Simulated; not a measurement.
# Lattice dynamics of LiBr (model cell, started as zinc blende), part 2 of 3

Wanted: phonon frequencies of LiBr (model cell, started as zinc blende) and what follows from them.

DFT PBEsol, scalar-relativistic, plane waves, PAW.

So far. Step 3 (Tight relaxation): The forces vanish by symmetry and the pressure is 0.000 GPa, within the tolerances set. The cell now holds 24.48 Å³/atom. The relaxed cell has a = 5.807 Å (conventional setting).

The structure was built from a prototype and need not be the compound's stable phase.

## 4. Zone-centre response

The zone centre comes first: it holds the modes that light can see, as far as symmetry allows. The response to a homogeneous field gives the Born charges and the dielectric tensor, and its change with displacement the Raman tensors.

Input file input.yaml:

```yaml
crystal:
  lattice:
    - [0.0, 2.9034750099, 2.9034750099]
    - [2.9034750099, 0.0, 2.9034750099]
    - [2.9034750099, 2.9034750099, 0.0]
  atoms:
    - { symbol: Li, position: [0.0, 0.0, 0.0] }
    - { symbol: Br, position: [0.25, 0.25, 0.25] }
kpoints:
  mp_grid: { grid: [8, 8, 8] }
hamiltonian:
  xc: pbesol
scf:
  occupations: { method: fixed }
output:
  eigenvalues: true
phonons:
  method: dfpt
  dielectric: true
  rigid_motions: translations
  raman: true
```

Started as:

```sh
$ dft run input.yaml --threads 4 --pin off --max-ram 7168MiB --backend cpu --events-out ev --progress --plain --runs-dir out
```

Numbers of over 12 decimals in the logs are rounded to 6 here.

What it wrote:

```text
[...]
Crystal: 2 atoms, lattice volume = 48.954 Å³
Basis set: ecut = 420 eV, 941 PW (Γ), exchange–correlation on 60×60×60 points (8 copies of the dense FFT grid, shifted against one another)
Bands: 9, of which v1, the nominal top of the filled ones, is band 5 counted from 1 (4 counted from 0)
Symmetry: 24 space group operations
k-points: 95 of 512 (irreducible under 4 space group operations, time reversal used)
[...]
SCF iter   1: F=—  HF=-2942.552809 eV  |F-HF|=—  |Δ(HF+E_count)|=         —  Δρ=1.60e-3  dr2=1.30e-3  ethr=1.77e-3  ⟨swp⟩=5.1  Hψ=5359  notcnv=0  defer=172
[...]
SCF iter   7: F=-2942.552273 eV  HF=-2942.552273 eV  |F-HF|=1.82e-12  |Δ(HF+E_count)|=  5.38e-10  Δρ=1.09e-7  dr2=2.56e-12  ethr=1.00e-12  ⟨swp⟩=6.9  Hψ=3578  notcnv=0
SCF 1 converged in 7 iterations: F = -2942.552273 eV  dr2 = 2.56e-12
[...]
DFPT response loops at Γ: preconditioner auto → none (the input reference at scf.mixing.eps_inf says where Resta's filter doesn't serve); β = 0.50; Broyden in place of MSR1
── the response to a field inside a basis, on 8×8×8 k-points: an SCF that follows is theirs, and a resumed run solves both again ──
Bands: 6, of which v1, the nominal top of the filled ones, is band 5 counted from 1 (4 counted from 0)
k-points: 60 of 512 (irreducible under 6 space group operations, time reversal used)
[...]
Eigensolver: Dense (60 Hₖ)
SCF iter   1: F=—  HF=-2942.551879 eV  |F-HF|=—  |Δ(HF+E_count)|=         —  Δρ=4.39e-5  dr2=1.54e-7  ethr=1.00e-1
[...]
SCF iter   4: F=-2942.551881 eV  HF=-2942.551881 eV  |F-HF|=8.19e-12  |Δ(HF+E_count)|=  2.09e-11  Δρ=1.82e-7  dr2=6.47e-12  ethr=2.33e-12
SCF 1 converged in 4 iterations: F = -2942.551881 eV  dr2 = 6.47e-12
[...]
SCF converged after 7 iterations
Free energy (F): -2942.552273 eV
[...]
Internal energy: -2942.552273 eV  (E = F + TS)
E sigma→0 (E₀):  -2942.552273 eV
Fermi energy:    0.262635 eV
[...]
--- Band table (eV; the first three rows and the last of 95) ---
[...]
--- Phonons (Γ-DFPT): 2 representative perturbations + reference, on 95 of 512 k-points (Σ response iterations 6) ---
  k mesh reduced under 4 symmetry operations, with k and −k counted as one. Each operation leaves every solved perturbation unchanged. A smaller set is not considered because the run solves the response to a homogeneous field
  ASR residual: 1.140e-4 → 0.000e0 eV/Å²; symmetrization residual: 6.241e-7 eV/Å²
  ASR residual per site (eV/Å²): 9.05e-6 1.14e-4
  Γ frequencies (cm⁻¹): 0.00 0.00 0.00 291.40 291.40 291.40
  ε∞ (high-frequency dielectric tensor):
        2.840512     0.000000    -0.000000
       -0.000000     2.840512    -0.000000
        0.000000    -0.000000     2.840512
  ε⁰ (static dielectric tensor: ions relaxed, cell fixed):
        4.758927     0.000000     0.000000
        0.000000     4.758927    -0.000000
        0.000000    -0.000000     4.758927
  ε⁰ − ε∞ (ionic part):
        1.918414     0.000000     0.000000
        0.000000     1.918414    -0.000000
        0.000000    -0.000000     1.918414
  softest optical mode at Γ: 291.40 cm⁻¹; the repairs (sum rule, projections) moved no ω² at Γ by more than (0.73 cm⁻¹)²
  Born effective charges Z* (e; rows j = field, columns β = displacement):
    site 0:
         1.01728   -0.00000    0.00000
         0.00000    1.01728   -0.00000
         0.00000   -0.00000    1.01728
    site 1:
        -1.01728    0.00000   -0.00000
        -0.00000   -1.01728    0.00000
        -0.00000    0.00000   -1.01728
  Z* charge neutrality: 9.771e-6 e pre-enforcement
  k-mesh period / interband length: 32.8 Å / 1.46 Å = 22.51 at k = (0.0000, 0.0000, 0.0000), direct gap 4.856 eV — 14 or more, which is no proof of convergence
  Raman tensors (in the event stream and the table raman_tensors.tsv): an entry may err by 3.8e-4 Å², one of the second-order susceptibility by 4.1e-4 pm/V (basis, points and sum rule); their sum over the sites missed zero by 1.235e-5 Å² ahead of its enforcement
  optical modes at Γ without the LO–TO term, one row a degenerate level:
      ω (cm⁻¹)  modes    IR ((D/Å)²/amu)  static Raman (Å⁴/amu)  depolarisation
        291.40      3            11.2170                 3.5871           0.750
  optical modes at Γ + LO–TO along q̂ = [1.0000, 0.0000, 0.0000]:
      ω (cm⁻¹)  modes    IR ((D/Å)²/amu)  static Raman (Å⁴/amu)  depolarisation
        291.40      2             7.4780                 2.3914           0.750
        377.18      1             3.7390                 0.9460           0.750
  optical modes at Γ + LO–TO along q̂ = [0.0000, 1.0000, 0.0000]:
      ω (cm⁻¹)  modes    IR ((D/Å)²/amu)  static Raman (Å⁴/amu)  depolarisation
        291.40      2             7.4780                 2.3914           0.750
        377.18      1             3.7390                 0.9460           0.750
  optical modes at Γ + LO–TO along q̂ = [0.0000, 0.0000, 1.0000]:
      ω (cm⁻¹)  modes    IR ((D/Å)²/amu)  static Raman (Å⁴/amu)  depolarisation
        291.40      2             7.4780                 2.3914           0.750
        377.18      1             3.7390                 0.9460           0.750
```

Elapsed: 26 s, on 4 threads of Arm Neoverse V2, shared host; peak memory 0.35 GiB.

In the SCF lines HF is the Harris–Foulkes energy and dr2 the Hartree energy of the density residual, in eV; the loop may stop once dr2 is under the threshold and the program's other checks hold. Hψ counts applications of the Hamiltonian.

This step gave:

* sum-rule residual before enforcement: 1.14e-4 eV/Å²
* miss of the charge sum rule: 9.77e-6 e
* point group: -43m
* highest optical mode at the zone centre (no LO-TO term): 291.4 cm⁻¹
* lowest optical zone-centre mode: 291.4 cm⁻¹
* mean high-frequency dielectric constant: 2.841
* largest Born charge (third of the trace): 1.017 e
* mean static dielectric constant: 4.759
* top of the zone-centre spectrum with the field: 377.2 cm⁻¹

Without the LO-TO term. Patterns of degenerate modes are one choice out of their space. Modes at Γ, with each element's share of the kinetic energy:

```csv
mode,frequency (cm⁻¹),symmetry,Li %,Br %
1,0.0,acoustic,8,92
2,0.0,acoustic,8,92
3,0.0,acoustic,8,92
4,291.4,T2,92,8
5,291.4,T2,92,8
6,291.4,T2,92,8
```

Displacements in mode 5 (291.4 cm⁻¹), the largest set to 1:
```
Li1  0.00  1.00 -0.01
Br2  0.00 -0.09  0.00
```

Optical modes at the zone centre, without and with the macroscopic field of the longitudinal modes; each column is sorted by frequency, so a row need not hold one and the same mode. Modes with and without the field, by row:

```csv
rank among optical modes,no field (cm⁻¹),"q along (1, 0, 0) (cm⁻¹)"
1,291.4,291.4
2,291.4,291.4
3,291.4,377.2
```

Born charge (rows field, columns displacement) (e), principal values of the symmetric part by kind of site:

```csv
atom,atoms with these values,low,middle,high,mean
Li1,1,1.02,1.02,1.02,1.02
Br2,1,-1.02,-1.02,-1.02,-1.02
```

In full for Br2:

```
-1.02  0.00  0.00
 0.00 -1.02  0.00
 0.00  0.00 -1.02
```

High-frequency dielectric tensor:

```
2.84 0.00 0.00
0.00 2.84 0.00
0.00 0.00 2.84
```

Static dielectric tensor (ions relaxed, fixed cell):

```
4.76 0.00 0.00
0.00 4.76 0.00
0.00 0.00 4.76
```

Transverse modes. Lines of the infrared spectrum (strongest = 100):

```csv
position (cm⁻¹),label,relative intensity
291,T2,100
```

Activity x (w_L - w)^4 (n + 1)/w, 532 nm, 300 K; modes without the macroscopic field alone. Lines of the Raman spectrum (strongest = 100):

```csv
position (cm⁻¹),label,relative intensity
291,T2,100
```

Static second-order susceptibility (pm/V), twice the coefficient d of second-harmonic generation. Second order susceptibility, by row:

```csv
field along,xx,yy,zz,yz,xz,xy
x,0,0,0,-0.65,0,0
y,0,0,0,0,-0.65,0
z,0,0,0,0,0,-0.65
```

Before it was imposed, the acoustic sum rule was missed by 1.1e-4 eV/Å² and the charge sum rule by 9.8e-6 e. Small misses are needed for a sound result but don't prove that mesh and cutoff are converged. The lowest optical mode is real, 291 cm⁻¹.

## 5. Phonons on a q mesh

Stability and thermal properties need the whole zone. Linear response on a 4×4×4 q mesh gives force constants as far as a supercell of that size would, and the tensors from the zone-centre run are typed in so that the long-range dipole term is interpolated apart.

input.yaml, the sections that differ from step 4:

```yaml
phonons:
  method: dfpt
  qmesh: [4, 4, 4]
  temperatures: { t_max: 1000, t_step: 50 }
  qpath:
    path:
      - [[0.0, 0.0, 0.0], [-0.5, -0.5, 0.0], [-0.375, -0.375, 0.25]]
      - [[-0.375, 0.0, 0.375], [0.0, 0.0, 0.0], [0.0, 0.0, 0.5], [-0.5, -0.25, 0.25], [-0.5, -0.5, 0.0]]
    npoints: 10
  non_analytic_term:
    high_frequency_dielectric_tensor: [[2.8405, 0.0, 0.0], [0.0, 2.8405, 0.0], [0.0, 0.0, 2.8405]]
    born_effective_charges:
      - { species: Li, tensor: [[1.0173, 0.0, 0.0], [0.0, 1.0173, 0.0], [0.0, 0.0, 1.0173]] }
      - { species: Br, tensor: [[-1.0173, 0.0, 0.0], [0.0, -1.0173, 0.0], [0.0, 0.0, -1.0173]] }
    source: "zone-centre run at this cell"
# crystal, kpoints, hamiltonian, scf, output: as in step 4
```

What it wrote:

```text
Warning: phonons: the dynamical matrix that this run interpolates holds no multipole term above the dipole-dipole one, and a site of this crystal is no centre of inversion, so its interpolated transverse optical and acoustic branches and sound speeds can stay off near Gamma, and the density of states and the thermodynamics with them. What a run solves at a wave vector of phonons.qpoints, Gamma apart, where the deck admits one, is free of this, and under fd what a larger phonons.supercell samples
[...]
Crystal: 2 atoms, lattice volume = 48.954 Å³
Basis set: ecut = 420 eV, 941 PW (Γ), exchange–correlation on 60×60×60 points (8 copies of the dense FFT grid, shifted against one another)
Bands: 9, of which v1, the nominal top of the filled ones, is band 5 counted from 1 (4 counted from 0)
Symmetry: 24 space group operations
k-points: 29 of 512 (time reversal used)
[...]
SCF iter   1: F=—  HF=-2942.552809 eV  |F-HF|=—  |Δ(HF+E_count)|=         —  Δρ=1.60e-3  dr2=1.30e-3  ethr=1.77e-3  ⟨swp⟩=5.2  Hψ=1630  notcnv=0  defer=48
[...]
SCF iter   7: F=-2942.552273 eV  HF=-2942.552273 eV  |F-HF|=4.55e-13  |Δ(HF+E_count)|=  5.49e-10  Δρ=1.10e-7  dr2=2.65e-12  ethr=1.00e-12  ⟨swp⟩=7.1  Hψ=1739  notcnv=0
SCF 1 converged in 7 iterations: F = -2942.552273 eV  dr2 = 2.65e-12
[...]
NSCF: frozen V_eff on 29 k-points
[...]
DFPT response loops at q = (0, 0, 0) (fractional): preconditioner auto → none (the input reference at scf.mixing.eps_inf says where Resta's filter doesn't serve); β = 0.50; Broyden in place of MSR1
[...]
SCF converged after 7 iterations
Free energy (F): -2942.552273 eV
[...]
Internal energy: -2942.552273 eV  (E = F + TS)
E sigma→0 (E₀):  -2942.552273 eV
Fermi energy:    0.262635 eV
[...]
--- Band table (eV; the first three rows and the last of 29) ---
[...]
--- Phonons (Γ-DFPT): 2 representative perturbations + reference (Σ response iterations 6) ---
  ASR residual: 1.184e-4 → 0.000e0 eV/Å²; symmetrization residual: 5.846e-7 eV/Å²
  ASR residual per site (eV/Å²): 8.85e-6 1.18e-4
  Γ frequencies (cm⁻¹): 0.00 0.00 0.00 291.40 291.40 291.40
--- Phonons (arbitrary-q DFPT): 8 irreducible q on the 4×4×4 mesh ---
  q = [0.0000, 0.0000, 0.0000] (star 1, of the zone-centre solve; hermiticity 5.86e-7, symmetrization 5.62e-13): -0.00 0.00 0.00 291.40 291.40 291.40
  q = [0.0000, 0.0000, 0.2500] (star 8, 2 solved perturbations on 288 of 512 k-point pairs; hermiticity 2.75e-7, symmetrization 3.46e-13): 29.12 29.12 77.59 290.32 290.32 366.01
[...]
q = [0.0000, 0.2500, 0.2500] (star 6, 4 solved perturbations in 528 linear systems a pass and spin channel, the states on 164 of 512 k-point pairs; hermiticity 2.26e-7, symmetrization 8.67e-14): 44.39 44.39 77.33 288.00 288.00 372.72
[...]
sum rule: each row above includes the acoustic sum rule's correction from the zone centre's row sums; it moved no ω² by more than (0.63 cm⁻¹)²
  mesh force constants: q→R imaginary residual 1.70e-18; ASR residual 1.184e-4 → 0.000e0 eV/Å²; symmetrization residual 1.776e-15 eV/Å²
  interpolated dispersion: 63 rows × 6 modes
  density of states and harmonic sums: on the 20×20×20 q-mesh, interpolated from the force constants of a 4×4×4 supercell (with the dipole–dipole term of supplied tensors)
  largest difference from the sums on the solved wave vectors: F 1.30e-2 eV, S 1.70e-5 and C_V 3.99e-6 eV/K
  zero-point energy: 0.070662 eV/cell   skipped modes (ω ≤ 0): 3   left out of the sums: 6.25e-5 of the cell's modes: C_V's classical limit lies that fraction below 3 k_B per atom; for a crystal, a wire or a layer, F and S can be off by more, and a phonons.interpolated_qmesh denser along its periods is the remedy for the sampling
```

The job ended after 38 s (4 threads; peak memory 0.47 GiB; 2.4 min of CPU time).

This step gave:

```yaml
sum_rule_residual_before_enforcement: 1.18e-4 eV/Å²
lowest_frequency_on_the_path: 0 cm⁻¹
highest_frequency_on_the_path_or_at_a_solved_wavevector: 377.2 cm⁻¹
mean_frequency: 190 cm⁻¹
debye_temperature_second_moment: 422 K
logarithmic_mean_frequency: 140.1 cm⁻¹
lowest_mode_on_the_q_mesh_acoustic_modes_at_gamma_apart: 29.12 cm⁻¹
zero_point_energy_per_atom: 35.33 meV
heat_capacity_at_300_k: 22.72 J/(mol atoms K)
vibrational_entropy_at_300_k: 36.04 J/(mol atoms K)
edges_of_the_widest_gap_between_branches_on_path_and_mesh: 112.1, 285 cm⁻¹
```

Frequencies (cm⁻¹) solved at each irreducible wavevector; negative means imaginary. Frequencies by wavevector, by row:

```csv
q in reciprocal lattice units,star,mode 1,mode 2,mode 3,mode 4,mode 5,mode 6
0 0 0,1,0,0,0,291.4,291.4,291.4
0 0 0.25,8,29.1,29.1,77.6,290.3,290.3,366
0 0 -0.5,4,39.8,39.8,112.1,289.9,289.9,353.4
0 0.25 0.25,6,44.4,44.4,77.3,288,288,372.7
0 0.25 -0.5,24,52.4,70.2,104,287.2,293.4,350.7
0 0.25 -0.25,12,42.3,71.2,95.9,289.1,295.9,346.9
0 -0.5 -0.5,3,60.7,60.7,111.7,285,285,369.1
0.25 -0.5 -0.25,6,73.6,74.8,103.8,285.1,301.6,338.3
```

Interpolated from a 4×4×4 q mesh, with the LO-TO term (at Γ the limit along the path; where Γ stands inside the path, tables give the limit on arrival). The phonon branches at the labelled points (cm⁻¹):

```csv
point,branch 1,branch 2,branch 3,branch 4,branch 5,branch 6
Γ,0,0,0,291,291,377
halfway,44,44,77,288,288,373
X,61,61,112,285,285,369
halfway,59,68,110,286,287,362
U,55,81,106,287,292,349
jump to K,55,81,106,287,292,349
halfway,32,56,81,291,294,357
Γ,0,0,0,291,291,377
halfway,29,29,78,290,290,366
L,40,40,112,290,290,353
halfway,52,69,107,287,296,344
W,74,75,104,285,302,338
halfway,67,67,108,285,291,356
X,61,61,112,285,285,369
```

The phonon branches as a text plot (rows in cm⁻¹):

```
    369 |***************         *************                 **
    354 |               ***    **             ********      ***
    338 |                  ****                       ******
    322 |
    306 |                                               ****
    291 |********************************************************
    275 |
    259 |
    244 |
    228 |
    212 |
    196 |
    181 |
    165 |
    149 |
    134 |
    118 |           ***                         *****          **
    102 |        ***   ********               **     **********
     86 |       *        ****  **            *
     71 |    ***       **    *** *         **         *********
     55 |   *   *************   * **      *        ******      **
     39 |  * ***             ********    *   ********
     24 | ***                    *****  * ***
      8 |**                         ******
         Γ           X  U|K            Γ         L        W     X
```

The phonon density of states has structure finer than the step of the table below, so its rows give means over 20 cm⁻¹, whole bins alone (the curve runs from 2.5 to 378 cm⁻¹). Peaks (cm⁻¹: height): 57.5: 0.0564, 102.5: 0.0641, 287.5: 0.193, 347.5: 0.0419.

Tetrahedra on a 20×20×20 mesh, mean over bins of 5 cm-1. Interpolated from a 4×4×4 q mesh. Table of phonon density of states by wavenumber; means over each step:

```csv
wavenumber (cm⁻¹),phonon density of states (1/cm⁻¹/cell)
20,0.00610
40,0.0331
60,0.0482
80,0.0235
100,0.0346
120,0.00413
140,0
160,0
180,0
200,0
220,0
240,0
260,0
280,0.0470
300,0.0530
320,0
340,0.0193
360,0.0270
```

(Part 2 of 3 ends here.)

[Logs are printed without paths, hosts, clocks, repeated set-up lines and the standing remarks that a program may print on its own settings, such as how far it seeks lower states.]

[Hosts, paths, dates, database ids (printed as entryN), source tags and the programs' standing remarks are cut or masked in the printed files.]
